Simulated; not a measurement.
# Stack of Hf2COF MXene under Hf2NOS MXene, upper layer turned by 180° in a perpendicular field

What dipole does a perpendicular field induce in the stack of Hf2COF MXene under Hf2NOS MXene, upper layer turned by 180°? A positive field points along +c.

Calculated with an electronic-structure code; plane-wave DFT, LDA, built-in PAW, in the first sound run; inputs show where later runs differ.

## (1) The structure

The cell holds 10 atoms: 1 F, 4 Hf, 1 C, 2 O, 1 S and 1 N. Its edges and angles: a = 3.253 Å, b = 3.253 Å, c = 57.758 Å, α = 90.0°, β = 90.0°, γ = 120.0°. Regions: layer 1: Hf2COF MXene, 5 atoms (1 F, 2 Hf, 1 C and 1 O); layer 2: Hf2NOS MXene, 5 atoms (1 S, 2 Hf, 1 N and 1 O). Vacuum lies along c.

## (2) Relaxing the slab

The starting cell is a guess, so the in-plane lattice and the atoms are relaxed first, with the slab cut off from its images along the normal.

input.yaml

```yaml
crystal:
  lattice:
    - [3.25325, 0.0, 0.0]
    - [-1.626625, 2.8173971449, 0.0]
    - [0.0, 0.0, 57.7583406479]
  atoms:
    - { symbol: F, position: [0.3333333333, 0.6666666667, 0.3843600725] }
    - { symbol: Hf, position: [0.6666666667, 0.3333333333, 0.4016318538], spin: 1.0 }
    - { symbol: C, position: [0.0, 0.0, 0.4241005009] }
    - { symbol: Hf, position: [0.3333333333, 0.6666666667, 0.4465691481], spin: 1.0 }
    - { symbol: O, position: [0.6666666667, 0.3333333333, 0.4669769647] }
    - { symbol: S, position: [0.0, 0.0, 0.5180518392] }
    - { symbol: Hf, position: [0.6666666667, 0.3333333333, 0.5501629581], spin: 1.0 }
    - { symbol: "N", position: [0.3333333333, 0.6666666667, 0.5721431564] }
    - { symbol: Hf, position: [0.0, 0.0, 0.5941233547], spin: 1.0 }
    - { symbol: O, position: [0.6666666667, 0.3333333333, 0.6156399275] }
  periodic: [true, true, false]
magnetization:
  spin_polarized: true
kpoints:
  mp_grid: { grid: [12, 12, 1] }
hamiltonian:
  xc: lda
scf:
  occupations: { method: fermi_dirac, width: 0.05 }
  convergence: { dr2_threshold: 1.0e-09 }
relax:
  f_tol: 0.004
  max_steps: 90
  cell: {}
output:
  write_potential: true
  write_density: true
  volumetric_format: npy
```

Run with:

```
$ dft run input.yaml --threads 4 --pin off --max-ram 12288MiB --backend cpu --events-out ev --progress --plain --runs-dir out
```

Numbers of over 12 decimals in the logs are rounded to 6 here.

Log:

```text
Warning: relax.cell: scf.convergence.dr2_threshold = 1e-9 eV is looser than the 1.83280400207e-10 eV advised for a relaxation that steers and ends on the stress (1e-10 eV for each atom of the cell: 10, times the square of relax.cell.stress_2d_tol = 0.05 N/m over 23.4 Å (the atoms' height at the walk's start and 5 Å past either face), 2.141e-2 GPa, over a crystal's default 0.05). What an SCF threshold leaves in a stress goes as its square root, and in the free energy as the threshold itself, and one threshold admits the most on a small cell: [figures from the program's tests cut] Set scf.convergence.dr2_threshold to 1.83280400207e-10 eV or tighter. [rest of the remark cut]
Engine: dft, x86_64-unknown-linux-gnu
Pseudopotentials: kind: paw
Pseudopotential: F, paw, valence charge 7, recommended cutoff 420 eV (normal), F.paw
Pseudopotential: Hf, paw, valence charge 26, recommended cutoff 420 eV (normal), Hf.paw
Pseudopotential: C, paw, valence charge 4, recommended cutoff 420 eV (normal), C.paw
Pseudopotential: O, paw, valence charge 6, recommended cutoff 420 eV (normal), O.paw
Pseudopotential: S, paw, valence charge 6, recommended cutoff 420 eV (normal), S.paw
Pseudopotential: N, paw, valence charge 5, recommended cutoff 420 eV (normal), N.paw
Functional definition: SPW92
  exchange = slater_x
  correlation = pw_c
Crystal: 10 atoms, lattice volume = 529.395 Å³
Basis set: ecut = 420 eV, 10561 PW (Γ)
Bands: 86, of which v1, the nominal top of the filled ones, is band 69 counted from 1 (68 counted from 0)
Symmetry: 6 space group operations
Space group: P3m1 (ITA 156), of the structure as read, at distance tolerance 8.1e-5 Å
Magnetic group: BNS 156.49 (UNI 1279), of the structure as read, at distance tolerance 8.1e-5 Å
k-points: 19 of 144 (time reversal used)
Non-local potential: F, projectors of the file, l = 0: 2, l = 1: 2, l = 2: 1
Non-local potential: Hf, projectors of the file, l = 0: 3, l = 1: 2, l = 2: 2, l = 3: 3
Non-local potential: C, projectors of the file, l = 0: 2, l = 1: 2, l = 2: 1
Non-local potential: O, projectors of the file, l = 0: 2, l = 1: 2, l = 2: 1
Non-local potential: S, projectors of the file, l = 0: 2, l = 1: 2, l = 2: 2
Non-local potential: N, projectors of the file, l = 0: 2, l = 1: 2, l = 2: 1
PAW form: soft (Blöchl's): semilocal exchange-correlation on the pseudo side does not see the compensation charge
PAW frozen core: F, regenerated for the run's functional, and the local potential with it (the file was generated under x = pbe(κ = 0.804, μ = 0.219515), c = pbe(β = 0.066725))
PAW frozen core: Hf, regenerated for the run's functional, and the local potential with it (the file was generated under x = pbe(κ = 0.804, μ = 0.219515), c = pbe(β = 0.066725))
PAW frozen core: C, regenerated for the run's functional, and the local potential with it (the file was generated under x = pbe(κ = 0.804, μ = 0.219515), c = pbe(β = 0.066725))
PAW frozen core: O, regenerated for the run's functional, and the local potential with it (the file was generated under x = pbe(κ = 0.804, μ = 0.219515), c = pbe(β = 0.066725))
PAW frozen core: S, regenerated for the run's functional, and the local potential with it (the file was generated under x = pbe(κ = 0.804, μ = 0.219515), c = pbe(β = 0.066725))
PAW frozen core: N, regenerated for the run's functional, and the local potential with it (the file was generated under x = pbe(κ = 0.804, μ = 0.219515), c = pbe(β = 0.066725))
PAW one-centre angular grid: F, 110 points (default); XC on 64 Gauss nodes
PAW one-centre angular grid: Hf, 590 points (default); XC on 64 Gauss nodes
PAW one-centre angular grid: C, 110 points (default); XC on 64 Gauss nodes
PAW one-centre angular grid: O, 110 points (default); XC on 64 Gauss nodes
PAW one-centre angular grid: S, 110 points (default); XC on 64 Gauss nodes
PAW one-centre angular grid: N, 110 points (default); XC on 64 Gauss nodes
Starting moments: Σ|m| = 4 μB on 4 of 10 sites
Initial wavefunctions: pseudopotential atomic-orbital guess
Functional: x = slater, c = lda
SCF iter   1: F=—  HF=-65318.931443 eV  |F-HF|=—  |Δ(HF+E_count)|=         —  Δρ=3.46e-2 (↑3.46e-2 ↓3.29e-2)  dr2=4.28e1  dr2_m=3.13e-1  M=0.884 μB ∫|m|=1.124 μB  β_m=0.30  ethr=3.10e-3  ⟨swp⟩=10.7  Hψ=19279  notcnv=0  defer=111
Mixer restart at iter 1: flushing history
preconditioner: auto → LDOS  [metal: Δε(μ)=0.059 eV  Ē_g=17.360 eV  σ=0.050 eV  W_gap=0.29  n_scr=40 (ndim 8)  ℏωp=18.4 eV  f_vac=0.721  D(μ)=2.03/eV (n_scr^D=14)]
spin=Collinear: LDOS preconditioning applied to the charge; magnetization (m = ρ↑ − ρ↓) channel mixes plain (no charge-response kernel on spin).
SCF iter   2: F=—  HF=-65310.954543 eV  |F-HF|=—  |Δ(HF+E_count)|=    7.98e0  Δρ=1.43e-2 (↑1.43e-2 ↓1.20e-2)  dr2=7.88e0  dr2_m=1.72e-1  M=0.710 μB ∫|m|=0.943 μB  β_m=0.38  ethr=3.10e-3  ⟨swp⟩=4.4  Hψ=7747  notcnv=0  defer=370
SCF iter   3: F=—  HF=-65309.924687 eV  |F-HF|=—  |Δ(HF+E_count)|=    1.03e0  Δρ=6.82e-3 (↑6.82e-3 ↓5.77e-3)  dr2=5.08e-1  dr2_m=5.78e-2  M=0.506 μB ∫|m|=0.671 μB  β_m=0.52  ethr=3.10e-3  ⟨swp⟩=4.9  Hψ=6166  notcnv=0  defer=352
SCF iter   4: F=—  HF=-65310.037812 eV  |F-HF|=—  |Δ(HF+E_count)|=   1.13e-1  Δρ=2.97e-3 (↑2.97e-3 ↓2.40e-3)  dr2=1.19e-1  dr2_m=1.41e-2  M=0.328 μB ∫|m|=0.425 μB  β_m=0.76  ethr=3.68e-4  ⟨swp⟩=4.4  Hψ=7121  notcnv=0  defer=344
SCF iter   5: F=—  HF=-65310.091588 eV  |F-HF|=—  |Δ(HF+E_count)|=         —  Δρ=1.25e-3 (↑1.25e-3 ↓1.17e-3)  dr2=1.73e-2  dr2_m=3.14e-3  M=0.057 μB ∫|m|=0.101 μB  β_m=0.76  ethr=8.65e-5  ⟨swp⟩=4.6  Hψ=7089  notcnv=0  defer=343
SCF iter   6: F=—  HF=-65310.089057 eV  |F-HF|=—  |Δ(HF+E_count)|=   2.53e-3  Δρ=4.00e-4 (↑3.59e-4 ↓4.00e-4)  dr2=1.50e-3  dr2_m=2.59e-4  M=0.020 μB ∫|m|=0.035 μB  β_m=0.73  ethr=1.26e-5  ⟨swp⟩=4.4  Hψ=8176  notcnv=0  defer=343
SCF iter   7: F=—  HF=-65310.088894 eV  |F-HF|=—  |Δ(HF+E_count)|=   1.63e-4  Δρ=2.03e-4 (↑1.66e-4 ↓2.03e-4)  dr2=1.14e-3  dr2_m=7.99e-5  M=0.011 μB ∫|m|=0.020 μB  β_m=0.72  ethr=1.09e-6  ⟨swp⟩=3.6  Hψ=8150  notcnv=0  defer=343
SCF iter   8: F=—  HF=-65310.088800 eV  |F-HF|=—  |Δ(HF+E_count)|=   9.46e-5  Δρ=7.48e-5 (↑7.48e-5 ↓6.51e-5)  dr2=2.05e-4  dr2_m=1.07e-5  M=0.004 μB ∫|m|=0.007 μB  β_m=0.65  ethr=8.24e-7  ⟨swp⟩=3.1  Hψ=6996  notcnv=0  defer=342
SCF iter   9: F=—  HF=-65310.088783 eV  |F-HF|=—  |Δ(HF+E_count)|=   1.67e-5  Δρ=2.69e-5 (↑2.68e-5 ↓2.69e-5)  dr2=1.22e-5  dr2_m=1.92e-6  M=0.002 μB ∫|m|=0.003 μB  β_m=0.67  ethr=1.48e-7  ⟨swp⟩=3.2  Hψ=6923  notcnv=0  defer=342
[...]
iter 1 solved again at ethr=4.71e-7 eV; its pass at ethr=3.10e-3 eV (dr2=6.49e-4 eV) is discarded
SCF iter   1: F=—  HF=-65312.165453 eV  |F-HF|=—  |Δ(HF+E_count)|=         —  Δρ=1.70e-6 (↑1.70e-6 ↓1.69e-6)  dr2=4.00e-8  dr2_m=2.51e-11  M=0.000 μB ∫|m|=0.000 μB  β_m=0.65  ethr=4.71e-7  ⟨swp⟩=6.2  Hψ=35546  notcnv=0
eigensolver tolerance schedule: the retry pair's looser diagonalisation over-reported the residual by 16234.79 of it (diagonalisation noise at an unbounded share of the residual, at the tolerance the schedule requests for it); recorded, not acted on — ethr = c·dr2/N_el stays at c = 1.0e-1
preconditioner: auto → LDOS  [metal: Δε(μ)=0.060 eV  Ē_g=17.816 eV  σ=0.050 eV  W_gap=0.28  n_scr=38 (ndim 8)  ℏωp=18.6 eV  f_vac=0.740  D(μ)=3.67/eV (n_scr^D=20)]
spin=Collinear: LDOS preconditioning applied to the charge; magnetization (m = ρ↑ − ρ↓) channel mixes plain (no charge-response kernel on spin).
SCF iter   2: F=—  HF=-65312.165032 eV  |F-HF|=—  |Δ(HF+E_count)|=   4.21e-4  Δρ=1.40e-6 (↑1.39e-6 ↓1.40e-6)  dr2=4.44e-8  dr2_m=5.34e-12  M=0.000 μB ∫|m|=0.000 μB  β_m=0.30  ethr=2.90e-11  ⟨swp⟩=7.4  Hψ=16443  notcnv=0
SCF iter   3: F=—  HF=-65312.165032 eV  |F-HF|=—  |Δ(HF+E_count)|=   8.99e-9  Δρ=8.23e-7 (↑8.10e-7 ↓8.23e-7)  dr2=1.22e-8  dr2_m=7.43e-12  M=0.000 μB ∫|m|=0.000 μB  β_m=0.65  ethr=2.90e-11  ⟨swp⟩=2.7  Hψ=4481  notcnv=0
SCF iter   4: F=—  HF=-65312.165032 eV  |F-HF|=—  |Δ(HF+E_count)|=   2.44e-9  Δρ=2.16e-7 (↑2.16e-7 ↓2.14e-7)  dr2=4.97e-10  dr2_m=2.01e-12  M=0.000 μB ∫|m|=0.000 μB  β_m=0.73  ethr=8.84e-12  ⟨swp⟩=3.1  Hψ=7035  notcnv=0
SCF iter   5: F=-65312.165032 eV  HF=-65312.165032 eV  |F-HF|=3.86e-10  |Δ(HF+E_count)|=  1.82e-10  Δρ=1.29e-7 (↑1.25e-7 ↓1.29e-7)  dr2=2.24e-10  dr2_m=3.78e-13  M=0.000 μB ∫|m|=0.000 μB  ethr=1.00e-12  ⟨swp⟩=16.9  Hψ=35070  notcnv=0
the starting moments were not kept: the SCF closed with an absolute magnetisation of 1.1e-6 μB, where they sum to 4 μB in size (4 sites). That is at most 0.1 of that sum. Measured as dr2_m measures the in/out step, that magnetisation stands 6.2e-14 eV from none, at or under the dr2_threshold of 1.0e-9 eV: it is no larger than a step whose dr2_m would equal this threshold.
SCF 13 converged in 5 iterations: F = -65312.165032 eV  dr2 = 2.24e-10
relax step  13: F+E_penalty+E_count = -65312.16503166 eV  Δ(F+E_penalty+E_count) = +2.389e-4 eV  max|allowed force component| = 3.632e-3 eV/Å  Δτ_max = 0.0000 Å  P = -0.014 N/m  Ω = 519.731 Å³  fix = [c, alpha, beta]  reactions: c -0.000 N/m  stress off target by 1.43e-2 N/m on what of the cell is left free  SCF on the basis re-selected at this cell (its energy is not comparable with the rows above)  (5 SCF iters)
basis re-selected at this cell: Δ(F+E_penalty+E_count) = +2.389e-4 eV, ΔP = -0.003 N/m vs the last step (what re-selecting the basis moved, of the pressure what is left beyond the Pulay correction that the steps carried, after the strain that the cell walked since its last selection, with what the two solves' SCF thresholds leave and, on support functions, any second-order correction that the steps lacked; it is no m [...]
WARN: The output density's exchange-correlation potential varies sharply where the density is thin. Do not read a vacuum level from v_tot or v_xc, or from such a field of the output density. On a cell that repeats whose density bears no net charge and no dipole along the vacuum's axis use v_es (v_loc + v_h of the components); under efield.dipole_correction with no amplitude use v_es + v_field, which holds any externa [...]
SCF converged after 5 iterations
Magnetization: 0.0000 μB (69.0000 up, 69.0000 down)
Absolute magnetization: 0.0000 μB (∫|ρ↑−ρ↓|, with the PAW one-centre terms)
Spin contamination: 0.0000 ħ² per cell (⟨S²⟩ above its minimum at these occupations)
Per-site moments (μB) at R_I (Å): [(-5.344088375662355e-9, 0.931209), (9.892048231075658e-8, 0.910211), (-9.889679631312799e-8, 0.910211), (2.5415656431425426e-8, 0.858938), (9.402592615154981e-10, 0.858938), (-2.490413180741155e-8, 1.010023), (6.539418193973212e-8, 0.942868), (-1.0274784071108031e-7, 0.928551), (4.410017939580428e-8, 0.860457), (-3.935548027493174e-8, 0.860457)]
Free energy (F): -65312.165032 eV
Harris-Foulkes:  -65312.165032 eV  (|F-HF|=3.86e-10)
Internal energy: -65312.136116 eV  (E = F + TS)
E sigma→0 (E₀):  -65312.150574 eV
Entropy (-TS):   -0.028916 eV (-2.892 meV/atom)
Fermi energy:    -4.062711 eV
--- Per-component energies (eV) ---
  E_band       = -2903.704957
  E_kinetic    = 2585.361548
  E_local      = -1853658.428809  (includes V_loc(G=0)·N_el)
  E_nonlocal   = -4647.086695
  E_hartree    = 924457.841985
  E_xc         = -1621.581888
  E_vxc        = -1583.488004  (∫ρ·V_xc dr)
  E_paw        = -28004.378643  (= ΣΔE_a)
  E_vpaw       = 5484.243242  (= ΣTr[D̂ρ^β])
  E_aug_tail   = 0.007131  (compensation charges beyond the density's cutoff)
  E_ewald      = 895565.697115
  E_core_change = 10.432139  (= ΣΔE_core)
  E_smearing   = -0.028916  (= −TS)
  E_closure    = 0.000000  (closes the sum)
  Σ components = -65312.165032   (vs F -65312.165032, Δ=0.00e0)
--- Forces (eV/Å), atoms counted from 1 ---
  atom   1  F     -0.00000000    -0.00000000     0.00303909
  atom   2  Hf     0.00000000     0.00000000    -0.00374954
  atom   3  C     -0.00000000    -0.00000000    -0.00146416
  atom   4  Hf     0.00000000     0.00000000     0.00150340
  atom   5  O      0.00000000     0.00000000    -0.00010400
  atom   6  S      0.00000000     0.00000000     0.00136598
  atom   7  Hf     0.00000000    -0.00000000    -0.00200829
  atom   8  N     -0.00000000    -0.00000000    -0.00014316
  atom   9  Hf     0.00000000    -0.00000000     0.00068941
  atom  10  O     -0.00000000    -0.00000000    -0.00029915
  max |Σ_I F_I| component: 1.17e-3 eV/Å
--- 2D stress c σ (N/m, compression-positive) ---
       -0.014268       0.000000      -0.000000
        0.000000      -0.014268      -0.000000
       -0.000000      -0.000000      -0.000000
  P = ½ c Tr σ = -0.0143 N/m
--- Band table (eV; the first three rows and the last of 38) ---
  k-point 0 ↑: bands = [... 65 lower, -6.4232, -4.9312, -4.9312, -3.3953, -3.3238, -3.3238, -3.2104, -3.2104, ... 13 higher]
  k-point 1 ↑: bands = [... 65 lower, -6.5001, -5.3894, -5.1164, -3.6207, -3.5736, -3.0822, -3.0246, -3.0054, ... 13 higher]
  k-point 2 ↑: bands = [... 65 lower, -6.6694, -5.9806, -5.3884, -4.1084, -3.9779, -2.7868, -2.6911, -2.5434, ... 13 higher]
  k-point 18 ↓: bands = [... 65 lower, -7.7633, -7.3065, -7.0234, -3.1387, -2.7359, -2.5150, -2.2257, -2.0172, ... 13 higher]
  the weakly bound empty levels are not read free of the cell's end (no_gap_told)
--- Relaxed structure (11 steps of the walk, 10 accepted, 2 SCFs on fresh bases) ---
  F+E_penalty+E_count = -65312.16503166 eV   max|allowed force component| = 3.632e-3 eV/Å   (the final SCF, on the basis selected at the relaxed cell)
  cell:  # Å, volume = 519.7307 Å³
    - [3.223417, 0, 0]
    - [-1.611709, 2.791561, 0]
    - [0, 0, 57.7583406479]
  atoms:
    - { symbol: F, position: [0.333333, 0.666667, 0.386555] }
    - { symbol: Hf, position: [0.666667, 0.333333, 0.408678] }
    - { symbol: C, position: [-1.1057403323158647e-17, -2.2204460492581343e-17, 0.429204] }
    - { symbol: Hf, position: [0.333333, 0.666667, 0.453271] }
    - { symbol: O, position: [0.666667, 0.333333, 0.469443] }
    - { symbol: S, position: [-1.8536146591045562e-17, -2.2204460492583993e-17, 0.517464] }
    - { symbol: Hf, position: [0.666667, 0.333333, 0.545013] }
    - { symbol: N, position: [0.333333, 0.666667, 0.567989] }
    - { symbol: Hf, position: [-2.3294102125050972e-17, -2.2204460492583975e-17, 0.589915] }
    - { symbol: O, position: [0.666667, 0.333333, 0.606227] }
```

Run time: 9.9 min. Hardware: 4 threads of Intel Xeon Platinum 8375C at 2.90GHz (Ice Lake), shared host; peak memory 2.3 GiB.

The steps of the relaxation:

```
step  energy less that of the first step (eV)  largest force component (eV/Å)  volume (Å³)
   1                                   0.0000                          4.1013       529.40
   2                                  -1.9218                          1.2807       521.52
   3                                  -1.9737                          0.9529       523.50
   4                                  -2.0553                          0.1230       521.08
   5                                  -2.0764                          0.2102       518.03
   6                                  -2.0738                          0.1607       519.36
   7                                  -2.0824                          0.0774       520.43
   8                                  -2.0839                          0.0245       520.06
   9                                  -2.0840                          0.0105       520.01
  10                                  -2.0840                          0.0017       519.98
 11*                                  -2.0762                          0.0014       519.98
  12                                  -2.0765                          0.0036       519.73
 13*                                  -2.0762                          0.0036       519.73
```

Relaxation steps marked * repeat the geometry before them on a plane-wave basis chosen anew for their cell, so energy and pressure can jump there. Relaxation step 6 was tried and not accepted.

Forces are held to the 6 operations that the run works with; a distortion that breaks them can't arise in this run.

```
cell as run  before  after  change
      a (Å)   3.253  3.223  -0.9 %
      b (Å)   3.253  3.223  -0.9 %
```

The atoms that moved most (Å, along periodic axes as changes of fractional coordinates times the final cell, across vacuum about the mean position):

```
atom     dx     dy      dz  length
 O10  0.000  0.000  -0.544   0.544
 Hf2  0.000  0.000   0.407   0.407
 Hf4  0.000  0.000   0.387   0.387
 Hf7  0.000  0.000  -0.297   0.297
  C3  0.000  0.000   0.295   0.295
 Hf9  0.000  0.000  -0.243   0.243
  N8  0.000  0.000  -0.240   0.240
  O5  0.000  0.000   0.142   0.142
```

Numbers from this step:

```
energy at zero smearing : -65312.1506 eV
```

The lattice constant a goes from 3.253 to 3.223 Å.

(Continued in part 2 of 4.)

[Logs are printed without paths, hosts, clocks, repeated set-up lines and the standing remarks that a program may print on its own settings, such as how far it seeks lower states.]

[Hosts, paths, dates, database ids (printed as entryN), source tags and the programs' standing remarks are cut or masked in the printed files.]

[Maps of the electrostatic potential energy from the program leave out the sawtooth potential of an applied field or a dipole correction, so their vacuum need not be flat; planar profiles and work functions include it.]
